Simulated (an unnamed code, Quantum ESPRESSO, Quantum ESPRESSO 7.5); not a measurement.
# Work function of Cr(110), 5 layers, one monolayer of Li on top sites

Aim: the work function of each face of Cr(110), 5 layers, one monolayer of Li on top sites, and how it moves with functional, pseudopotentials and boundary condition.

Method: plane-wave DFT, PBE, GBRV ultrasoft pseudopotentials (geometry and cross-check by the unnamed code with PAW datasets; geometry under PBE), in Quantum ESPRESSO 7.5.

**1. Set-up**

The cell holds 6 atoms: 5 Cr and 1 Li. Cell: a = 2.494 Å, b = 2.494 Å, c = 27.146 Å, α = 90.0°, β = 90.0°, γ = 70.5°. It derives from Cr. Vacuum lies along c.

This run has no spin polarisation, although Cr can carry a moment. A spin-polarised state was not tried and may lie lower.

**2. Relaxation with the unnamed code**

The geometry comes first, from a plane-wave PAW code, so that the later runs on this slab share one structure.

The input, input.yaml:

```yaml
crystal:
  lattice:
    - [2.0364675298, -1.44, 0.0]
    - [2.0364675298, 1.44, 0.0]
    - [0.0, 0.0, 27.1458701193]
  atoms:
    - { symbol: Cr, position: [0.0, 0.0, 0.3057555335] }
    - { symbol: Cr, position: [0.5, 0.5, 0.3807749571] }
    - { symbol: Cr, position: [0.0, 0.0, 0.4557943807] }
    - { symbol: Cr, position: [0.5, 0.5, 0.5308138043] }
    - { symbol: Cr, position: [0.0, 0.0, 0.6058332279] }
    - { symbol: Li, position: [0.0, 0.0, 0.7041907309] }
kpoints:
  mp_grid: { grid: [12, 12, 1] }
hamiltonian:
  xc: pbe
scf:
  occupations: { method: fermi_dirac, width: 0.1 }
  convergence: { dr2_threshold: 1.0e-08 }
efield:
  axis: 3
  dipole_correction: true
  ramp_position: 0.97
  ramp_width: 0.04
relax:
  f_tol: 0.01
  constraints: [{ sites: [0, 1, 2] }]
output:
  write_potential: true
  write_density: true
  volumetric_format: npy
```

On the command line:

```bash
> dft run input.yaml --threads 4 --pin off --max-ram 8192MiB --backend cpu --events-out ev --progress --plain --runs-dir out
```

Numbers of over 12 decimals in the logs are rounded to 6 here.

Log:

```text
Engine: dft, aarch64-unknown-linux-gnu
Pseudopotentials: kind: paw
Pseudopotential: Cr, paw, valence charge 14, recommended cutoff 420 eV (normal), Cr.paw
Pseudopotential: Li, paw, valence charge 3, recommended cutoff 420 eV (normal), Li.paw
Functional definition: PBE
  parameter kappa = 0.804
  parameter beta = 0.066725
  exchange = pbe_x(kappa = kappa, mu = beta*pi^2/3)
  correlation = pbe_c(beta = beta)
Crystal: 6 atoms, lattice volume = 159.211 Å³
Basis set: ecut = 420 eV, 3101 PW (Γ), exchange–correlation on 36×36×384 points (8 copies of the dense FFT grid, shifted against one another)
Bands: 44, of which v1, the nominal top of the filled ones, is band 37 counted from 1 (36 counted from 0)
Symmetry: 4 space group operations
Space group: Cmm2 (ITA 35), of the structure as read, at distance tolerance 5.4e-5 Å
k-points: 43 of 144
Non-local potential: Cr, projectors of the file, l = 0: 3, l = 1: 2, l = 2: 3, l = 3: 1
Non-local potential: Li, projectors of the file, l = 0: 3, l = 1: 2, l = 2: 1
PAW form: soft (Blöchl's): semilocal exchange-correlation on the pseudo side does not see the compensation charge
PAW one-centre angular grid: Cr, 590 points (default); XC on 64 Gauss nodes
PAW one-centre angular grid: Li, 110 points (default); XC on 64 Gauss nodes
Initial density: superposition of atomic densities (neutral atoms: chi_scale 0, normalization atom), corrected by the library's trained network
Initial wavefunctions: pseudopotential atomic-orbital guess
Functional: x = pbe(κ = 0.804, μ = 0.219515), c = pbe(β = 0.066725)
SCF iter   1: F=—  HF=-17091.026473 eV  |F-HF|=—  |Δ(HF+E_count)|=         —  Δρ=1.27e-2  dr2=4.14e0  ethr=1.77e-3  p=0.021 e·Å  D=2.40e-2 V/Å  ΔV_dip=-0.65 eV  dr2_dipole=8.47e-1  V_vac-E_F(+/−)=3.64/4.29 eV  ⟨swp⟩=8.7  Hψ=17677  notcnv=0
efield: sawtooth ramp at fractional position 0.9700 (set: `efield.ramp_position`, or a place that a band, a saddle search or an elastic batch's reference lends), width 0.0400; the density the first Hamiltonian is built on has a dipole p = 0.021 e·Å; the dipole correction subtracts the counter field D = 2.40e-2 V/Å, which shifts the + side's vacuum level by -0.65 eV against the − side's; the planar-averaged density in the ramp window peaks in size at 6.3e-5 e/Å³
automatic band count: the SCF goes on with 51 bands, as 44 were too few: the levels above may hold too much charge
preconditioner: auto → LDOS  [metal: Δε(μ)=0.025 eV  Ē_g=3.823 eV  σ=0.100 eV  W_gap=0.06  n_scr=20 (ndim 8)  ℏωp=16.4 eV  f_vac=0.482  D(μ)=5.69/eV (n_scr^D=20)  β→1.0]
SCF iter   2: F=—  HF=-17090.984055 eV  |F-HF|=—  |Δ(HF+E_count)|=   4.24e-2  Δρ=2.71e-3  dr2=2.25e-2  ethr=1.77e-3  p=0.021 e·Å  D=2.37e-2 V/Å  ΔV_dip=-0.64 eV  dr2_dipole=1.80e-3  V_vac-E_F(+/−)=4.16/4.81 eV  ⟨swp⟩=1.1  Hψ=2545  notcnv=0
SCF iter   3: F=—  HF=-17090.987334 eV  |F-HF|=—  |Δ(HF+E_count)|=   3.28e-3  Δρ=3.43e-3  dr2=1.89e-2  ethr=3.08e-5  p=0.020 e·Å  D=2.28e-2 V/Å  ΔV_dip=-0.62 eV  dr2_dipole=7.86e-5  V_vac-E_F(+/−)=4.18/4.80 eV  ⟨swp⟩=2.5  Hψ=4312  notcnv=0  defer=3
SCF iter   4: F=—  HF=-17090.984689 eV  |F-HF|=—  |Δ(HF+E_count)|=   2.64e-3  Δρ=8.17e-4  dr2=1.30e-3  ethr=2.59e-5  p=0.021 e·Å  D=2.35e-2 V/Å  ΔV_dip=-0.64 eV  dr2_dipole=2.14e-5  V_vac-E_F(+/−)=4.19/4.83 eV  ⟨swp⟩=2.2  Hψ=3262  notcnv=0  defer=3
SCF iter   5: F=—  HF=-17090.984609 eV  |F-HF|=—  |Δ(HF+E_count)|=   8.03e-5  Δρ=2.11e-4  dr2=1.32e-4  ethr=1.79e-6  p=0.021 e·Å  D=2.33e-2 V/Å  ΔV_dip=-0.63 eV  dr2_dipole=1.18e-5  V_vac-E_F(+/−)=4.22/4.85 eV  ⟨swp⟩=2.8  Hψ=3324  notcnv=0  defer=3
SCF iter   6: F=—  HF=-17090.984615 eV  |F-HF|=—  |Δ(HF+E_count)|=   5.66e-6  Δρ=1.57e-4  dr2=5.84e-5  ethr=1.80e-7  p=0.020 e·Å  D=2.31e-2 V/Å  ΔV_dip=-0.63 eV  dr2_dipole=2.31e-6  V_vac-E_F(+/−)=4.24/4.87 eV  ⟨swp⟩=2.7  Hψ=3571  notcnv=0  defer=3
SCF iter   7: F=—  HF=-17090.984588 eV  |F-HF|=—  |Δ(HF+E_count)|=   2.69e-5  Δρ=4.13e-5  dr2=9.54e-6  ethr=7.99e-8  p=0.020 e·Å  D=2.31e-2 V/Å  ΔV_dip=-0.63 eV  dr2_dipole=3.66e-6  V_vac-E_F(+/−)=4.25/4.88 eV  ⟨swp⟩=2.0  Hψ=2802  notcnv=0  defer=3
SCF iter   8: F=—  HF=-17090.984596 eV  |F-HF|=—  |Δ(HF+E_count)|=   8.73e-6  Δρ=1.53e-5  dr2=2.28e-6  ethr=1.31e-8  p=0.020 e·Å  D=2.30e-2 V/Å  ΔV_dip=-0.63 eV  dr2_dipole=9.10e-7  V_vac-E_F(+/−)=4.25/4.88 eV  ⟨swp⟩=1.8  Hψ=2604  notcnv=0
SCF iter   9: F=—  HF=-17090.984597 eV  |F-HF|=—  |Δ(HF+E_count)|=   9.03e-7  Δρ=1.38e-5  dr2=4.14e-7  ethr=3.13e-9  p=0.020 e·Å  D=2.30e-2 V/Å  ΔV_dip=-0.62 eV  dr2_dipole=7.27e-9  V_vac-E_F(+/−)=4.26/4.88 eV  ⟨swp⟩=2.1  Hψ=2857  notcnv=0
SCF iter  10: F=—  HF=-17090.984597 eV  |F-HF|=—  |Δ(HF+E_count)|=   9.62e-9  Δρ=5.27e-6  dr2=5.70e-8  ethr=5.68e-10  p=0.020 e·Å  D=2.30e-2 V/Å  ΔV_dip=-0.62 eV  dr2_dipole=4.54e-9  V_vac-E_F(+/−)=4.26/4.88 eV  ⟨swp⟩=2.6  Hψ=3393  notcnv=0
SCF iter  11: F=-17090.984597 eV  HF=-17090.984597 eV  |F-HF|=9.59e-9  |Δ(HF+E_count)|=   1.32e-8  Δρ=9.41e-7  dr2=2.66e-9  ethr=1.37e-11  p=0.020 e·Å  D=2.30e-2 V/Å  ΔV_dip=-0.62 eV  dr2_dipole=1.45e-9  V_vac-E_F(+/−)=4.26/4.88 eV  ⟨swp⟩=9.6  Hψ=13031  notcnv=0
SCF 1 converged in 11 iterations: F = -17090.984597 eV  dr2 = 2.66e-9
  greatest PAW one-centre occupation: 1.000 electrons in one spin orbital (limit 2), on the Cr atom at site 1 (counted from 0), in its partial waves of l = 0
relax step   1: F+E_penalty+E_count = -17090.98459735 eV  Δ(F+E_penalty+E_count) = +0.000e0 eV  max|allowed force component| = 2.954e-1 eV/Å  Δτ_max = 0.0000 Å  (11 SCF iters, accepted)
Bands: 51, of which v1, the nominal top of the filled ones, is band 37 counted from 1 (36 counted from 0)
Initial density: handed on by an earlier stage of this run
Initial wavefunctions: those handed on with the density
iter 1 solved again at ethr=2.16e-3 eV; its pass at ethr=3.10e-3 eV (dr2=1.58e0 eV) is discarded
SCF iter   1: F=—  HF=-17091.067772 eV  |F-HF|=—  |Δ(HF+E_count)|=         —  Δρ=9.66e-3  dr2=1.50e0  ethr=2.16e-3  p=0.020 e·Å  D=2.30e-2 V/Å  ΔV_dip=-0.62 eV  dr2_dipole=2.29e-1  V_vac-E_F(+/−)=4.31/4.93 eV  ⟨swp⟩=1.0  Hψ=7498  notcnv=0  defer=3
efield: sawtooth ramp at fractional position 0.9700 (set: `efield.ramp_position`, or a place that a band, a saddle search or an elastic batch's reference lends), width 0.0400; the density the first Hamiltonian is built on has a dipole p = 0.020 e·Å; the dipole correction subtracts the counter field D = 2.30e-2 V/Å, which shifts the + side's vacuum level by -0.62 eV against the − side's; the planar-averaged density in the ramp window peaks in size at 6.4e-6 e/Å³
[...]
SCF iter   6: F=—  HF=-17091.046559 eV  |F-HF|=—  |Δ(HF+E_count)|=   2.26e-6  Δρ=2.75e-4  dr2=3.34e-4  ethr=1.12e-6  p=0.024 e·Å  D=2.72e-2 V/Å  ΔV_dip=-0.74 eV  dr2_dipole=5.57e-5  V_vac-E_F(+/−)=4.15/4.89 eV  ⟨swp⟩=1.3  Hψ=2220  notcnv=0  defer=2
SCF iter   7: F=—  HF=-17091.046553 eV  |F-HF|=—  |Δ(HF+E_count)|=   5.76e-6  Δρ=5.19e-5  dr2=1.03e-5  ethr=4.58e-7  p=0.024 e·Å  D=2.71e-2 V/Å  ΔV_dip=-0.74 eV  dr2_dipole=2.35e-6  V_vac-E_F(+/−)=4.15/4.89 eV  ⟨swp⟩=1.8  Hψ=2423  notcnv=0  defer=2
SCF iter   8: F=—  HF=-17091.046489 eV  |F-HF|=—  |Δ(HF+E_count)|=   6.38e-5  Δρ=2.06e-5  dr2=8.27e-7  ethr=1.41e-8  p=0.024 e·Å  D=2.70e-2 V/Å  ΔV_dip=-0.73 eV  dr2_dipole=1.37e-8  V_vac-E_F(+/−)=4.15/4.89 eV  ⟨swp⟩=2.0  Hψ=2950  notcnv=0  defer=2
SCF iter   9: F=—  HF=-17091.046492 eV  |F-HF|=—  |Δ(HF+E_count)|=   2.94e-6  Δρ=7.97e-6  dr2=3.40e-7  ethr=1.13e-9  p=0.024 e·Å  D=2.70e-2 V/Å  ΔV_dip=-0.73 eV  dr2_dipole=4.74e-8  V_vac-E_F(+/−)=4.15/4.89 eV  ⟨swp⟩=2.3  Hψ=3189  notcnv=0  defer=4
SCF iter  10: F=—  HF=-17091.046492 eV  |F-HF|=—  |Δ(HF+E_count)|=   4.75e-8  Δρ=4.07e-6  dr2=5.68e-8  ethr=4.66e-10  p=0.024 e·Å  D=2.70e-2 V/Å  ΔV_dip=-0.73 eV  dr2_dipole=7.16e-9  V_vac-E_F(+/−)=4.16/4.89 eV  ⟨swp⟩=2.3  Hψ=2820  notcnv=0  defer=4
SCF iter  11: F=-17091.046492 eV  HF=-17091.046492 eV  |F-HF|=1.04e-9  |Δ(HF+E_count)|=   1.80e-9  Δρ=1.33e-6  dr2=5.71e-9  ethr=1.37e-11  p=0.024 e·Å  D=2.69e-2 V/Å  ΔV_dip=-0.73 eV  dr2_dipole=6.65e-10  V_vac-E_F(+/−)=4.16/4.89 eV  ⟨swp⟩=9.9  Hψ=13234  notcnv=0
SCF 3 converged in 11 iterations: F = -17091.046492 eV  dr2 = 5.71e-9
relax step   3: F+E_penalty+E_count = -17091.04649214 eV  Δ(F+E_penalty+E_count) = -1.499e-2 eV  max|allowed force component| = 5.106e-2 eV/Å  Δτ_max = 0.1247 Å  (11 SCF iters, accepted)
SCF iter   1: F=—  HF=-17091.047334 eV  |F-HF|=—  |Δ(HF+E_count)|=         —  Δρ=1.54e-3  dr2=1.36e-2  ethr=7.57e-5  p=0.024 e·Å  D=2.69e-2 V/Å  ΔV_dip=-0.73 eV  dr2_dipole=1.37e-3  V_vac-E_F(+/−)=4.16/4.89 eV  ⟨swp⟩=2.3  Hψ=4018  notcnv=0  defer=4
efield: sawtooth ramp at fractional position 0.9700 (set: `efield.ramp_position`, or a place that a band, a saddle search or an elastic batch's reference lends), width 0.0400; the density the first Hamiltonian is built on has a dipole p = 0.024 e·Å; the dipole correction subtracts the counter field D = 2.69e-2 V/Å, which shifts the + side's vacuum level by -0.73 eV against the − side's; the planar-averaged density in the ramp window peaks in size at 8.6e-6 e/Å³
preconditioner: auto → LDOS  [metal: Δε(μ)=0.011 eV  Ē_g=3.911 eV  σ=0.100 eV  W_gap=0.03  n_scr=20 (ndim 8)  ℏωp=16.4 eV  f_vac=0.491  D(μ)=5.37/eV (n_scr^D=20)  β→1.0]
SCF iter   2: F=—  HF=-17091.047006 eV  |F-HF|=—  |Δ(HF+E_count)|=   3.28e-4  Δρ=8.93e-4  dr2=1.98e-3  ethr=1.87e-5  p=0.024 e·Å  D=2.68e-2 V/Å  ΔV_dip=-0.73 eV  dr2_dipole=9.94e-5  V_vac-E_F(+/−)=4.16/4.89 eV  ⟨swp⟩=1.0  Hψ=2537  notcnv=0  defer=4
SCF iter   3: F=—  HF=-17091.046844 eV  |F-HF|=—  |Δ(HF+E_count)|=   1.62e-4  Δρ=4.65e-4  dr2=4.04e-4  ethr=2.72e-6  p=0.024 e·Å  D=2.68e-2 V/Å  ΔV_dip=-0.73 eV  dr2_dipole=3.60e-5  V_vac-E_F(+/−)=4.16/4.89 eV  ⟨swp⟩=2.0  Hψ=2809  notcnv=0  defer=4
SCF iter   4: F=—  HF=-17091.046803 eV  |F-HF|=—  |Δ(HF+E_count)|=   4.13e-5  Δρ=1.08e-4  dr2=1.93e-5  ethr=5.53e-7  p=0.024 e·Å  D=2.68e-2 V/Å  ΔV_dip=-0.73 eV  dr2_dipole=1.10e-7  V_vac-E_F(+/−)=4.16/4.89 eV  ⟨swp⟩=2.2  Hψ=3093  notcnv=0  defer=4
SCF iter   5: F=—  HF=-17091.046724 eV  |F-HF|=—  |Δ(HF+E_count)|=   7.89e-5  Δρ=2.72e-5  dr2=2.49e-6  ethr=2.64e-8  p=0.024 e·Å  D=2.69e-2 V/Å  ΔV_dip=-0.73 eV  dr2_dipole=1.61e-7  V_vac-E_F(+/−)=4.16/4.89 eV  ⟨swp⟩=2.9  Hψ=3371  notcnv=0  defer=4
SCF iter   6: F=—  HF=-17091.046730 eV  |F-HF|=—  |Δ(HF+E_count)|=   6.64e-6  Δρ=9.90e-6  dr2=2.34e-7  ethr=3.40e-9  p=0.024 e·Å  D=2.69e-2 V/Å  ΔV_dip=-0.73 eV  dr2_dipole=3.53e-9  V_vac-E_F(+/−)=4.16/4.89 eV  ⟨swp⟩=2.0  Hψ=2822  notcnv=0  defer=4
SCF iter   7: F=—  HF=-17091.046730 eV  |F-HF|=—  |Δ(HF+E_count)|=   5.31e-8  Δρ=3.55e-6  dr2=4.29e-8  ethr=3.20e-10  p=0.024 e·Å  D=2.69e-2 V/Å  ΔV_dip=-0.73 eV  dr2_dipole=1.06e-9  V_vac-E_F(+/−)=4.16/4.89 eV  ⟨swp⟩=2.3  Hψ=3258  notcnv=0  defer=4
SCF iter   8: F=-17091.046730 eV  HF=-17091.046730 eV  |F-HF|=1.78e-10  |Δ(HF+E_count)|=   1.19e-8  Δρ=1.51e-6  dr2=5.29e-9  ethr=1.37e-11  p=0.024 e·Å  D=2.69e-2 V/Å  ΔV_dip=-0.73 eV  dr2_dipole=1.69e-12  V_vac-E_F(+/−)=4.16/4.89 eV  ⟨swp⟩=9.8  Hψ=13103  notcnv=0
SCF 4 converged in 8 iterations: F = -17091.046730 eV  dr2 = 5.29e-9
relax step   4: F+E_penalty+E_count = -17091.04673037 eV  Δ(F+E_penalty+E_count) = -2.382e-4 eV  max|allowed force component| = 2.675e-3 eV/Å  Δτ_max = 0.0086 Å  (8 SCF iters, accepted)
NSCF: frozen V_eff on 43 k-points
the band table was solved once a step of the walk had ended and its energy, with any forces and stress, was formed, with the checks that follow a solve (9804 applications of the Hamiltonian). They found nothing against the state; the energy, forces and stress were not computed again (output.eigenvalues in the input reference)
SCF converged after 8 iterations
Free energy (F): -17091.046730 eV
Harris-Foulkes:  -17091.046730 eV  (|F-HF|=1.78e-10)
Internal energy: -17090.864234 eV  (E = F + TS)
E sigma→0 (E₀):  -17090.955482 eV
Entropy (-TS):   -0.182496 eV (-30.416 meV/atom)
Fermi energy:    4.918248 eV
Dipole field:    D = 0.026880 V/Å  (p = 0.023651 e·Å, saw-weighted, corrected)
Work function:   Φ+ = 4.1567 eV   Φ− = 4.8864 eV
Levels:          The Fermi level and band energies are counted from a zero that moves with the ramp; work functions are not
--- Per-component energies (eV) ---
  E_band       = -1808.420001
  E_kinetic    = 1733.694311
  E_local      = -144262.947737  (includes V_loc(G=0)·N_el)
  E_nonlocal   = 360.917346
  E_hartree    = 71235.586782
  E_xc         = -707.661390
  E_vxc        = -902.729074  (∫ρ·V_xc dr)
  E_paw        = -5995.734938  (= ΣΔE_a)
  E_vpaw       = -1209.902484  (= ΣTr[D̂ρ^β])
  E_aug_tail   = 0.001861  (compensation charges beyond the density's cutoff)
  E_efield     = 0.000318  (sawtooth field / dipole correction)
  E_vefield    = 1.370557  (∫n·V_field dr)
  E_ewald      = 60545.279214
  E_smearing   = -0.182496  (= −TS)
  E_closure    = 0.000000  (closes the sum)
  Σ components = -17091.046730   (vs F -17091.046730, Δ=0.00e0)
--- Forces (eV/Å), atoms counted from 1 ---
  atom   1  Cr     0.00000000     0.00000000     0.73749935
  atom   2  Cr     0.00000000     0.00000000    -0.48257954
  atom   3  Cr     0.00000000     0.00000000    -0.25532580
  atom   4  Cr     0.00000000     0.00000000     0.00172919
  atom   5  Cr     0.00000000     0.00000000    -0.00267453
  atom   6  Li     0.00000000     0.00000000     0.00136894
  max |Σ_I F_I| component: 1.76e-5 eV/Å
--- Band table (eV; the first three rows and the last of 43) ---
  k-point 0: bands = [... 33 lower, 4.0250, 4.0524, 4.1480, 4.1794, 4.8352, 4.8741, 5.6127, 5.8122, ... 10 higher]
  k-point 1: bands = [... 33 lower, 3.9752, 4.0160, 4.2035, 4.3255, 4.6395, 4.9652, 5.1217, 5.6800, ... 10 higher]
  k-point 2: bands = [... 33 lower, 3.8170, 3.8840, 4.2149, 4.4559, 4.6659, 4.7788, 5.3732, 5.6235, ... 10 higher]
  k-point 42: bands = [... 33 lower, 5.2652, 5.3893, 5.5093, 5.9489, 5.9846, 6.1542, 6.5007, 6.9807, ... 10 higher]
--- Relaxed structure (4 steps of the walk, 4 accepted, 0 SCFs on fresh bases) ---
  F+E_penalty+E_count = -17091.04673037 eV   max|allowed force component| = 2.675e-3 eV/Å
  atoms:
    - { symbol: Cr, position: [0.0, 0.0, 0.3057555335] }
    - { symbol: Cr, position: [0.500000, 0.500000, 0.3807749571] }
    - { symbol: Cr, position: [0.0, 0.0, 0.4557943807] }
    - { symbol: Cr, position: [0.500000, 0.500000, 0.529474] }
    - { symbol: Cr, position: [0.0, 0.0, 0.600665] }
    - { symbol: Li, position: [0.0, 0.0, 0.692696] }
```

The job ended after 36 s (4 threads of Arm Neoverse V2, shared host; peak memory 0.62 GiB).

Relaxation path:

| step | energy less that of the first step (eV) | largest force component (eV/Å) |
| --- | --- | --- |
| 1 | 0.0000 | 0.2954 |
| 2 | -0.0469 | 0.3028 |
| 3 | -0.0619 | 0.0511 |
| 4 | -0.0621 | 0.0027 |

Forces are held to the 4 operations that the run works with; a distortion that breaks them can't arise in this run.

The atoms that moved most (Å):

| atom | dx | dy | dz | length |
| --- | --- | --- | --- | --- |
| Li6 | 0.000 | 0.000 | -0.312 | 0.312 |
| Cr5 | 0.000 | 0.000 | -0.140 | 0.140 |
| Cr4 | 0.000 | 0.000 | -0.036 | 0.036 |

The relaxation lowers the energy by 10 meV an atom. Held were the atoms numbered 1, 2 and 3; the forces quoted are those on the free ones.

Numbers from this step:

```
free energy                     : -17091.0467 eV
energy at zero smearing         : -17090.9555 eV
smearing term TS                : 0.1825 eV
Fermi energy                    : 4.918 eV
symmetry operations             : 4
work function of the upper face : 4.157 eV
work function of the lower face : 4.886 eV
dipole along the normal         : 0.02365 e·Å
```

(Continued in part 2 of 5.)

[Logs are printed without paths, hosts, clocks, repeated set-up lines and the standing remarks that a program may print on its own settings, such as how far it seeks lower states.]

[Hosts, paths, dates, database ids (printed as entryN), source tags and the programs' standing remarks are cut or masked in the printed files.]

[Maps of the electrostatic potential energy from the unnamed code leave out the sawtooth potential of an applied field or a dipole correction, so their vacuum need not be flat; planar profiles and work functions include it.]
